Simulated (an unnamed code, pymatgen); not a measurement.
# What cell gives these lines?

A single-phase powder gives the lines below with neutrons of λ = 1.594 Å. It contains Bi and N.

Calculated pattern (pymatgen): kinematic powder neutron diffraction, constant wavelength, bound coherent scattering lengths of natural elements, Lorentz factor 1/(sin² θ cos θ), nuclear scattering alone, no thermal factor. Listed are lines of intensity 2 or more between 0° and 90°.

| 2θ (°) | I |
| --- | --- |
| 36.549 | 93.9 |
| 52.649 | 99.4 |
| 65.792 | 47.2 |
| 77.679 | 28.6 |
| 89.041 | 100.0 |

Find the lattice, the cell and the symmetry.

Take 1/d² = (2 sin θ/λ)² for each line. The values are whole multiples N of one number, 0.038698 Å⁻², so the metric is cubic with N = h² + k² + l².

```
2θ (°)  1/d² (Å⁻²)   N  hkl  a = d√N (Å)
36.549     0.15479   4  200       5.0834
52.649     0.30959   8  220       5.0834
65.792     0.46437  12  222       5.0834
77.679     0.61918  16  400       5.0834
89.041     0.77397  20  420       5.0834
```

Cell: a = 5.0834 Å; volume 131.4 Å³.

A caution: the listed lines alone also index on a primitive cell 2 times smaller. The lines that need the cell above are too weak to be listed or lie outside the range, so it follows only from the chemistry or from better data.

In the true cell: All indices obey h, k, l all odd or all even, so the lattice is face-centred (F). The space group sets no further condition on zones or rows. Absences alone leave F23, Fm-3, F432, F-43m and Fm-3m; intensities must choose among them. The listed lines don't settle it: they also obey conditions that the true group lacks (for one, hhl: l=2n), since the lines that break them are weak, overlapped or out of range. Groups such as F-43c and Fm-3c, each with conditions of its own, can't be excluded from this list.

The lines alone don't give the cell's content. In the model, 4 formula units of BiN fill the cell, 16.4 Å³ a site, density 11.28 g/cm³.

Structure used (BiN, Fm-3m (no. 225)):

```
site  atom    x  y  z
  4b    Bi  1/2  0  0
  4a     N    0  0  0
```

The structure is made up (other elements in a known structure type) and was relaxed with DFT (PBEsol) in that symmetry; it need not be stable.

Run times and hardware (BiN), all on 4 threads of Arm Neoverse V1, shared host:

| program | run | level | atoms | k-mesh | cutoff | wall time |
| --- | --- | --- | --- | --- | --- | --- |
| pymatgen | neutron powder pattern | – | – | – | – | 1.6 s |
| unnamed code | cell relaxation | PBEsol | 2 | 9×9×9 | 420 eV | 2.7 s |

[Logs are printed without paths, hosts, clocks, repeated set-up lines and the standing remarks that a program may print on its own settings, such as how far it seeks lower states.]

[A formula made up here can match a known compound.]
